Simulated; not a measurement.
**Phonons of TiAlGe in the AlB2 type**

Question: is the lattice of TiAlGe in the AlB2 type stable, and if so, what are its coupling constant and resistivity?

Program: an electronic-structure code. Level of theory: DFT PBEsol, scalar-relativistic, plane waves, PAW; PAW set soft_1. Results are calculated unless marked as measured.

Report form: the programs' logs are mostly left out.

The structure was built from a prototype and need not be the compound's stable phase.

## 1. The structure

It takes space group P-6m2 (No. 187, hexagonal). The conventional cell has a = 3.969 Å, b = 3.969 Å, c = 4.168 Å, α = 90.00°, β = 90.00°, γ = 120.00°. Nearest to Ti lie 6 Al at 3.10 Å and 6 Ge at 3.10 Å. Al has 3 Ge at 2.29 Å and 6 Ti at 3.10 Å nearest. Nearest to Ge lie 3 Al at 2.29 Å and 6 Ti at 3.10 Å. Farther neighbours are not listed.

Structure file:

```cif
data_structure
_symmetry_space_group_name_H-M 'P 1'
_symmetry_Int_Tables_number 1
_cell_length_a 3.9691
_cell_length_b 3.9691
_cell_length_c 4.1676
_cell_angle_alpha 90.000
_cell_angle_beta 90.000
_cell_angle_gamma 120.000
_cell_volume 56.86
loop_
_atom_site_label
_atom_site_type_symbol
_atom_site_fract_x
_atom_site_fract_y
_atom_site_fract_z
_atom_site_occupancy
Ti1 Ti 0.00000 0.00000 0.00000 1
Al2 Al 0.33333 0.66667 0.50000 1
Ge3 Ge 0.66667 0.33333 0.50000 1
```

## 2. Relaxing cell and atoms

Lattice constant and positions set the bands and the force constants, so the cell is relaxed first.

The input, input.yaml:

```yaml
crystal:
  lattice:
    - [3.96914, 0.0, 0.0]
    - [-1.98457, 3.43738, 0.0]
    - [0.0, 0.0, 4.1676]
  atoms:
    - { symbol: Ti, position: [0.0, 0.0, 0.0] }
    - { symbol: Al, position: [0.33333333, 0.66666667, 0.5] }
    - { symbol: Ge, position: [0.66666667, 0.33333333, 0.5] }
kpoints:
  mp_grid: { grid: [9, 9, 8] }
hamiltonian:
  xc: pbesol
  pseudopotentials: { kind: paw, paw: { folder: soft_1 }, xc_functional: pbe }
scf:
  occupations: { method: gaussian, width: 0.1 }
output:
  forces: true
  stress: true
  eigenvalues: true
relax:
  adjacent_minimum: "off"
  f_tol: 0.005
  max_steps: 80
  cell: { stress_tol: 0.05 }
```

Launch:

```bash
$ dft run input.yaml --threads 4 --pin off --max-ram 12288MiB --backend cpu --events-out ev --progress --plain --runs-dir out
```

Elapsed: 32 s, on 4 threads of Arm Neoverse V1, shared host; peak memory 0.45 GiB.

Relaxation path:

```
step  energy less that of the first step (eV)  largest force component (eV/Å)  pressure (GPa)  volume (Å³)
   1                                   0.0000                          0.0000           -3.89        56.86
   2                                  -0.3472                          0.0000           -3.97        54.89
   3                                  -0.6393                          0.0000           -3.10        52.66
   4                                  -0.8712                          0.0000           -2.57        50.83
   5                                  -1.0067                          0.0000           -0.08        48.47
   6                                  -1.0811                          0.0000            1.78        46.96
   7                                  -1.2941                          0.0000           -0.31        47.10
   8                                  -1.4294                          0.0000            2.70        45.63
   9                                  -1.4412                          0.0000            0.27        46.55
  10                                  -1.4419                          0.0000           -0.34        46.78
  11                                  -1.4422                          0.0000            0.00        46.65
 12*                                  -1.4476                          0.0000            0.20        46.65
  13                                  -1.4477                          0.0000            0.00        46.73
 14*                                  -1.4477                          0.0000            0.00        46.73
```

Relaxation steps marked * repeat the geometry before them on a plane-wave basis chosen anew for their cell, so energy and pressure can jump there.

Forces are held to the 12 operations that the run works with; a distortion that breaks them can't arise in this run.

| cell as run | before | after | change |
| --- | --- | --- | --- |
| a (Å) | 3.969 | 4.450 | +12.1 % |
| b (Å) | 3.969 | 4.450 | +12.1 % |
| c (Å) | 4.168 | 2.725 | -34.6 % |
| volume (Å³/atom) | 18.95 | 15.58 | -17.8 % |

Final coordinates:

```cif
data_structure
_symmetry_space_group_name_H-M 'P 1'
_symmetry_Int_Tables_number 1
_cell_length_a 4.4497
_cell_length_b 4.4497
_cell_length_c 2.7252
_cell_angle_alpha 90.000
_cell_angle_beta 90.000
_cell_angle_gamma 120.000
_cell_volume 46.73
loop_
_atom_site_label
_atom_site_type_symbol
_atom_site_fract_x
_atom_site_fract_y
_atom_site_fract_z
_atom_site_occupancy
Ti1 Ti 0.00000 0.00000 0.00000 1
Al2 Al 0.33333 0.66667 0.50000 1
Ge3 Ge 0.66667 0.33333 0.50000 1
```

Numbers from this step:

```
pressure          : 0.004509 GPa
volume per atom   : 15.58 Å³/atom
metallic on mesh  : yes
gap on the k-mesh : 0 eV
```

The largest force is now zero by symmetry and the largest stress component 0.0080 GPa.

## 3. Relaxing cell and atoms

The relaxation is repeated from the new cell as a check.

input.yaml, the sections that differ from step 2:

```yaml
crystal:
  lattice:
    - [4.4496626938, 0.0, 0.0]
    - [-2.2248313469, 3.8535209311, 0.0]
    - [0.0, 0.0, 2.7252029609]
  atoms:
    - { symbol: Ti, position: [0.0, 0.0, 0.0] }
    - { symbol: Al, position: [0.3333333333, 0.6666666667, 0.5] }
    - { symbol: Ge, position: [0.6666666667, 0.3333333333, 0.5] }
kpoints:
  mp_grid: { grid: [9, 9, 10] }
# hamiltonian, scf, output, relax: as in step 2
```

Elapsed: 13 s, on 4 threads; peak memory 0.43 GiB.

The steps of the relaxation:

```
step  energy less that of the first step (eV)  largest force component (eV/Å)  pressure (GPa)  volume (Å³)
   1                                   0.0000                          0.0000            0.06        46.73
   2                                  -0.0017                          0.0000            0.12        46.73
   3                                  -0.0019                          0.0000           -0.19        46.87
   4                                  -0.0020                          0.0000            0.07        46.76
   5                                  -0.0020                          0.0000            0.00        46.79
   6                                  -0.0020                          0.0000            0.00        46.79
```

The log counts 1 steps on a newly chosen plane-wave basis, not all of them marked here; energy and pressure can jump at such steps.

```csv
"conventional cell, symmetrised",before,after,change
a (Å),4.450,4.471,+0.5 %
b (Å),4.450,4.471,+0.5 %
c (Å),2.725,2.703,-0.8 %
volume (Å³/atom),15.58,15.60,+0.1 %
```

Final coordinates:

```xyz
3
Lattice="4.4707 0.0000 0.0000 -2.2353 3.8717 0.0000 0.0000 0.0000 2.7033" Properties=species:S:1:pos:R:3 pbc="T T T"
Ti    0.0000    0.0000    0.0000
Al    0.0000    2.5811    1.3517
Ge    2.2353    1.2906    1.3517
```

This step gave:

```yaml
pressure: -2.00e-4 GPa
volume_per_atom: 15.60 Å³/atom
```

The largest force is now zero by symmetry and the largest stress component 3.1e-4 GPa.

## 4. Tight relaxation

No force is left; the cell is relaxed once more with another smearing and tight thresholds.

input.yaml, the sections that differ from step 3:

```yaml
crystal:
  lattice:
    - [4.4706735265, 0.0, 0.0]
    - [-2.2353367632, 3.871716846, 0.0]
    - [0.0, 0.0, 2.7033037178]
  atoms:
    - { symbol: Ti, position: [0.0, 0.0, 0.0] }
    - { symbol: Al, position: [0.3333333333, 0.6666666667, 0.5] }
    - { symbol: Ge, position: [0.6666666667, 0.3333333333, 0.5] }
kpoints:
  mp_grid: { grid: [9, 9, 12] }
scf:
  occupations: { method: methfessel_paxton, width: 0.2 }
relax:
  adjacent_minimum: "off"
  f_tol: 0.001
  max_steps: 60
  cell: { stress_tol: 0.01 }
# hamiltonian, output: as in step 3
```

Elapsed: 14 s, on 4 threads; peak memory 0.44 GiB.

Step by step:

```csv
step,energy less that of the first step (eV),largest force component (eV/Å),pressure (GPa),volume (Å³)
1,0.0000,0.0000,-0.10,46.79
2,-0.0010,0.0000,-0.06,46.75
3,-0.0011,0.0000,0.04,46.70
4,-0.0011,0.0000,-0.02,46.72
5,-0.0011,0.0000,0.00,46.71
6,-0.0011,0.0000,0.00,46.71
```

The log counts 1 steps on a newly chosen plane-wave basis, not all of them marked here; energy and pressure can jump at such steps.

```
conventional cell, symmetrised  before  after  change
                         a (Å)   4.471  4.456  -0.3 %
                         b (Å)   4.471  4.456  -0.3 %
                         c (Å)   2.703  2.717  +0.5 %
              volume (Å³/atom)   15.60  15.57  -0.2 %
```

The relaxed structure:

```xyz
3
Lattice="4.4556 0.0000 0.0000 -2.2278 3.8587 0.0000 0.0000 0.0000 2.7171" Properties=species:S:1:pos:R:3 pbc="T T T"
Ti    0.0000    0.0000    0.0000
Al    0.0000    2.5725    1.3585
Ge    2.2278    1.2862    1.3585
```

This step gave:

```
pressure        : 1.93e-4 GPa
volume per atom : 15.57 Å³/atom
```

The largest force is now zero by symmetry and the largest stress component 0.0013 GPa, small enough for phonons.

## 5. Phonons: q 2×2×2, k 4×4×6

Couplings are defined for a stable lattice alone, so phonons come first.

The input, input.yaml:

```yaml
crystal:
  lattice:
    - [4.4556194309, 0.0, 0.0]
    - [-2.2278097154, 3.8586796168, 0.0]
    - [0.0, 0.0, 2.7170876516]
  atoms:
    - { symbol: Ti, position: [0.0, 0.0, 0.0] }
    - { symbol: Al, position: [0.3333333333, 0.6666666667, 0.5] }
    - { symbol: Ge, position: [0.6666666667, 0.3333333333, 0.5] }
kpoints:
  mp_grid: { grid: [4, 4, 6] }
hamiltonian:
  xc: pbesol
  pseudopotentials: { kind: paw, paw: { folder: soft_1 }, xc_functional: pbe }
scf:
  occupations: { method: methfessel_paxton, width: 0.2 }
output:
  eigenvalues: true
phonons:
  method: dfpt
  qmesh: [2, 2, 2]
  temperatures: { t_max: 1000, t_step: 50 }
  qpath:
    path:
      - [[0.0, 0.0, 0.0], [0.5, 0.0, 0.0], [0.33333333, 0.33333333, 0.0], [0.0, 0.0, 0.0], [0.0, 0.0, 0.5], [0.5, 0.0, 0.5], [0.33333333, 0.33333333, 0.5], [0.0, 0.0, 0.5]]
      - [[0.5, 0.0, 0.5], [0.5, 0.0, 0.0]]
      - [[0.33333333, 0.33333333, 0.5], [0.33333333, 0.33333333, 0.0]]
    npoints: 10
```

Run time: 24 s. Hardware: 4 threads; peak memory 0.5 GiB.

Numbers from this step:

- zero point energy: 0.1065 eV/cell
- share of imaginary modes in the plain interpolation between solved wavevectors: 0.0034
- highest frequency, solved or plainly interpolated: 332.6 cm⁻¹

Solved on the 2×2×2 mesh alone; all other wavevectors are interpolated. The phonon branches at the labelled points (cm⁻¹):

```
    point  branch 1  branch 2  branch 3  branch 4  branch 5  branch 6  branch 7  branch 8  branch 9
        Γ         0         0         0        70       157       157       186       288       288
  halfway       -20        58       110       113       144       162       187       298       302
        M        71        73        98       151       158       172       185       305       316
  halfway        73        94        97       155       157       175       185       301       316
        K        75       100       128       128       160       184       188       298       317
  halfway       -10        62       123       126       147       157       187       299       305
        Γ         0         0         0        70       157       157       186       288       288
  halfway        92        92       120       189       189       210       263       296       296
        A       119       119       158       224       224       295       302       302       322
  halfway       113       130       143       200       203       275       301       302       330
        L        56       107       163       172       202       253       300       302       333
  halfway        64       107       142       167       218       250       289       312       331
        H        76       106       113       171       226       247       284       316       330
  halfway       112       122       148       178       213       270       296       306       330
        A       119       119       158       224       224       295       302       302       322
jump to L        56       107       163       172       202       253       300       302       333
  halfway        56       103       129       160       168       220       276       302       310
        M        71        73        98       151       158       172       185       305       316
jump to H        76       106       113       171       226       247       284       316       330
  halfway        59        99       103       174       188       218       272       292       316
        K        75       100       128       128       160       184       188       298       317
```

Lowest modes at the softest wavevector of the mesh. The modes at q = (0.000, 0.500, 0.500) (shares of kinetic energy by element, %):

```csv
mode,frequency (cm⁻¹),Ti %,Al %,Ge %
1,56.5,46,9,46
2,107.4,0,20,80
3,162.8,1,6,93
4,171.9,100,0,0
5,202.1,31,16,53
6,253.0,94,6,0
```

Displacements in mode 1 (56.5 cm⁻¹), the largest set to 1, in the home cell:
```
Ti1 0.00 1.00 0.00
Al2 0.00 0.00 0.57
Ge3 0.00 0.00 0.81
```

Displacements in mode 4 (171.9 cm⁻¹), the largest set to 1, in the home cell:
```
Ti1 1.00 0.00 0.00
Al2 0.00 0.00 0.00
Ge3 0.00 0.00 0.00
```

The modes has structure finer than the step of the table below, so its rows give means over 20 cm⁻¹, whole bins alone (the curve runs from -34.1 to 352 cm⁻¹). Peaks (cm⁻¹: height): Al 300.9: 0.101; Ge 70.3: 0.0257, 106.7: 0.0370, 160.1: 0.0392, 300.9: 0.0128; Ti 60.6: 0.00993, 162.6: 0.0210, 189.3: 0.0242, 203.8: 0.0242, 247.5: 0.0154, 300.9: 0.00592.

Phonopy on the run's constants, 15x15x21 mesh, Gaussian sigma 2.8 cm⁻¹. Table of modes by wavenumber; means over each step; values in 1/cm⁻¹/cell:

```
wavenumber (cm⁻¹)       Al       Ge       Ti
              -20   1.9e-4   4.9e-4   4.1e-4
                0   1.1e-4   2.9e-4   2.3e-4
               20   2.5e-4   6.5e-4   5.4e-4
               40   7.1e-4  0.00244  0.00158
               60  0.00201   0.0187  0.00785
               80  0.00231   0.0155  0.00679
              100  0.00600   0.0242  0.00625
              120  0.00494   0.0149  0.00919
              140  0.00633   0.0155   0.0131
              160  0.00582   0.0300   0.0185
              180  0.00367  0.00686   0.0195
              200  0.00547  0.00456   0.0204
              220  0.00340  0.00202   0.0135
              240  0.00335   1.4e-4   0.0112
              260  0.00354   1.4e-4  0.00914
              280  0.00790   4.3e-4  0.00379
              300   0.0666  0.00896  0.00431
              320   0.0254  0.00413  0.00328
              340  0.00205   3.6e-5   5.5e-4
```

No LO-TO term; unit eigenvectors of the mass-weighted matrix. Modes at Γ, with each element's share of the kinetic energy:

```csv
mode,frequency (cm⁻¹),symmetry,Ti %,Al %,Ge %
1,0.0,unnamed,32,18,49
2,0.0,unnamed,32,18,49
3,0.0,unnamed,32,18,49
4,70.2,A2'',34,15,51
5,156.6,E',65,2,34
6,156.6,E',65,2,34
7,186.3,A2'',33,67,0
8,288.4,E',3,80,17
9,288.4,E',3,80,17
```

Displacements in mode 4 (70.2 cm⁻¹), the largest set to 1:
```
Ti1  0.00  0.00 -1.00
Al2  0.00  0.00 -0.88
Ge3  0.00  0.00  0.99
```

Displacements in mode 7 (186.3 cm⁻¹), the largest set to 1:
```
Ti1  0.00  0.00 -0.53
Al2  0.00  0.00  1.00
Ge3  0.00  0.00 -0.02
```

Among the solved wavevectors the lowest mode, translations apart, is 56.5 cm⁻¹, so these are real on this k mesh.

## 6. Resistivity: q 2×2×2, k 4×4×6, scattering 8×8×12

A first run on coarse meshes.

input.yaml: that of step 5 with these lines changed.

```diff
@@ -28 +28,6 @@
     npoints: 10
+  electrical_resistivity:
+    mesh: [8, 8, 12]
+    temperatures: [20.0, 50.0, 77.0, 100.0, 150.0, 200.0, 300.0, 400.0, 600.0, 800.0]
+  superconductivity: { mesh: [8, 8, 12], eliashberg_equations: false }
+  electron_occupations: "off"
```

The job ended after 30 s (4 threads; peak memory 0.51 GiB).

The run ended with an error.

The program's message: “electrical resistivity: the mode of lowest frequency at the wavevector [0.1250, 0.1250, 0.0000] is imaginary, -24.77 cm⁻¹ (written negative): every mode at the wavevectors of the force constants' own …”

The run stops because a mode is imaginary on the scattering mesh, where no scattering rate is defined; denser k meshes, other smearings and, between solved wavevectors, finer q meshes show whether the instability is real.

## 7. Coupling and resistivity: q 3×3×3, k 6×6×9, scattering 8×8×12

The next rung changes the q mesh, which sets the reach of the force constants and couplings; the k mesh of the density and its response.

input.yaml: that of step 6 with these lines changed.

```diff
@@ -10,3 +10,3 @@
 kpoints:
-  mp_grid: { grid: [4, 4, 6] }
+  mp_grid: { grid: [6, 6, 9] }
 hamiltonian:
@@ -20,3 +20,3 @@
   method: dfpt
-  qmesh: [2, 2, 2]
+  qmesh: [3, 3, 3]
   temperatures: { t_max: 1000, t_step: 50 }
@@ -31,3 +31,2 @@
     temperatures: [20.0, 50.0, 77.0, 100.0, 150.0, 200.0, 300.0, 400.0, 600.0, 800.0]
-  superconductivity: { mesh: [8, 8, 12], eliashberg_equations: false }
-  electron_occupations: "off"
+  superconductivity: { mesh: [8, 8, 12] }
```

Run time: 2.6 min. Hardware: 4 threads; peak memory 0.78 GiB.

The run ended with an error.

The program's message: “electrical resistivity: the mode of lowest frequency at the wavevector [0.0000, 0.2500, 0.0000] is imaginary, -25.31 cm⁻¹ (written negative): the force constants describe an unstable lattice; relax th …”

The run stops because a mode is imaginary on the scattering mesh, where no scattering rate is defined; denser k meshes, other smearings and, between solved wavevectors, finer q meshes show whether the instability is real.

## 8. Outcome

```
lowest mode solved in a later run, q 3×3×3, k 6×6×9, scattering 8×8×12 : 23.9i cm⁻¹
phonon run of the rows without a label of their own                    : PBEsol, q 2×2×2, k 4×4×6
softest mode on the q mesh                                             : 56.5 cm⁻¹ at q = (0, 0.5, 0.5)
highest frequency, solved or plainly interpolated                      : 333 cm⁻¹
```

**Reading.** No coupling constant or resistivity was obtained: the scattering run stopped at an imaginary mode. The phonon runs are not spin-polarised. The PAW files were made for PBE; under other functionals the run regenerates their frozen core. The structure was built by hand as an ordered model, and its stability against other phases was not tested.

[Logs are printed without paths, hosts, clocks, repeated set-up lines and the standing remarks that a program may print on its own settings, such as how far it seeks lower states.]

[Hosts, paths, dates, database ids (printed as entryN), source tags and the programs' standing remarks are cut or masked in the printed files.]
